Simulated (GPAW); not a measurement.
```xyz
7
Lattice="3.269 0.000 0.000 -1.635 2.831 0.000 0.000 0.000 20.961" Properties=species:S:1:pos:R:3 subject="Sc2C(OH)2 MXene monolayer: work function by functional and basis" method="GPAW, PAW setups; slab in vacuum (and 2 further levels or steps)" program="GPAW 26.7.0" settings_of_one_run="mode pw, cutoff 500 eV, PBE, k mesh (12, 12), fermi-dirac smearing, smearing width 0.05 eV, nbands 160, dipole on, probe 4.8 Å, vac 7 Å" cost="10 runs, 28 min in all on 1 thread of Arm Neoverse V1, shared host (the runs of this entry)" notes="The layer’s cell and atoms come from the relaxation; spin-orbit coupling and temperature are left out." work_function_both_faces="1.30 eV" dipole_along_the_normal="2.4e-4 e Å"
H     0.000    1.888    7.000
O     0.000    1.888    7.969
Sc    1.635    0.944    9.213
C     0.000    0.000   10.480
Sc    0.000    1.888   11.748
O     1.635    0.944   12.992
H     1.635    0.944   13.961
```

[Logs are printed without paths, hosts, clocks, repeated set-up lines and the standing remarks that a program may print on its own settings, such as how far it seeks lower states.]

[Hosts, paths, dates, database ids (printed as entryN), source tags and the programs' standing remarks are cut or masked in the printed files.]
